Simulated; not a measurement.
# SiHg2 (model cell, started as antifluorite), mode at q = (0.25, -0.5, -0.25) of 15.4i cm⁻¹, pattern of space group no. 142: energy from the parent against largest atomic shift, fitted and tested on a withheld row

System: SiHg2 (model cell, started as antifluorite), mode at q = (0.25, -0.5, -0.25) of 15.4i cm⁻¹, pattern of space group no. 142, 4 Si and 8 Hg in the cell. Cell as run: a = 6.427, b = 6.427, c = 7.871 Å, angles 65.9, 65.9, 90.0°, 12 atoms. From the study “What SiHg2 (model cell, started as antifluorite) distorts into”.

Method: DFT PBEsol, scalar-relativistic, plane waves, PAW. Settings shared by all rows: cutoff 420 eV, Methfessel-Paxton occupations, smearing width 0.15 eV. Each path keeps the symmetry of its pattern, so a lower phase may lie along a pattern not tried. Spin-orbit coupling is left out, which can matter for the heavy elements here. The starting cell was built on a prototype and not taken from a measurement, so the phase need not exist.

Results; the value marked ? is withheld:

| largest atomic shift (Å) | energy from the parent (meV/atom) |
| --- | --- |
| 0 | 0.00 |
| 0.04 | -0.08 |
| 0.08 | ? |
| 0.14 | -0.77 |
| 0.22 | -1.24 |
| 0.32 | -1.00 |
| 0.45 | 2.85 |
| 0.6 | 14.90 |

**Question.** Fit the rows given and predict the energy from the parent at largest atomic shift = 0.08 Å.

**Law.** Measured from the parent, where it is zero, the energy is expanded in even powers of the amplitude, as for a mode whose two signs are alike. In symbols, E = c2 u² + c4 u⁴ + c6 u⁶, with energy from the parent in meV/atom.

**Fit.** Least squares on 6 rows gives c2 = -40.7848, c4 = 326.687 and c6 = -273.45.

| largest atomic shift (Å) | computed | fit | computed − fit |
| --- | --- | --- | --- |
| 0.04 | -0.08 | -0.064 | -0.016 |
| 0.14 | -0.77 | -0.676 | -0.094 |
| 0.22 | -1.24 | -1.240 | 0.000 |
| 0.32 | -1.00 | -1.044 | 0.044 |
| 0.45 | 2.85 | 2.867 | -0.017 |
| 0.6 | 14.90 | 14.898 | 0.002 |

The quadratic term is negative, so the parent is unstable along this mode; the fit's minimum lies at u = 0.261 Å, 1.35 meV/atom down.

**Prediction.** At largest atomic shift = 0.08 Å the law predicts -0.248 meV/atom. The computed value is -0.30 meV/atom, 0.052 below the prediction. The row lies between fitted rows, so this is an interpolation. The miss is about equal to the rms residual of the fit, 0.043.

Wall times in the study that this comes from, which may hold more runs than are used here (PBEsol, SiHg2, cutoff 420 eV), all on 4 threads of Arm Neoverse V1, shared host:

| run | atoms | k-mesh | q-mesh | runs | wall time |
| --- | --- | --- | --- | --- | --- |
| SCF | 3 | 6×6×6 | – | 1 | 1.2 s |
| cell relaxation | 3 | 10×10×10 | – | 1 | 7.1 s |
| cell relaxation | 3 | 12×12×12 | – | 1 | 4.7 s |
| SCF | 3 | 12×12×12 | – | 1 | 2.4 s |
| DFPT phonons | 3 | 12×12×12 | – | 1 | 23 s |
| DFPT phonons | 3 | 12×12×12 | 4×4×4 | 1 | 20 min |
| SCF | 12 | 6×6×6 | – | 8 | 13 to 17 s each |

[Hosts, paths, dates, database ids (printed as entryN), source tags and the programs' standing remarks are cut or masked in the printed files.]
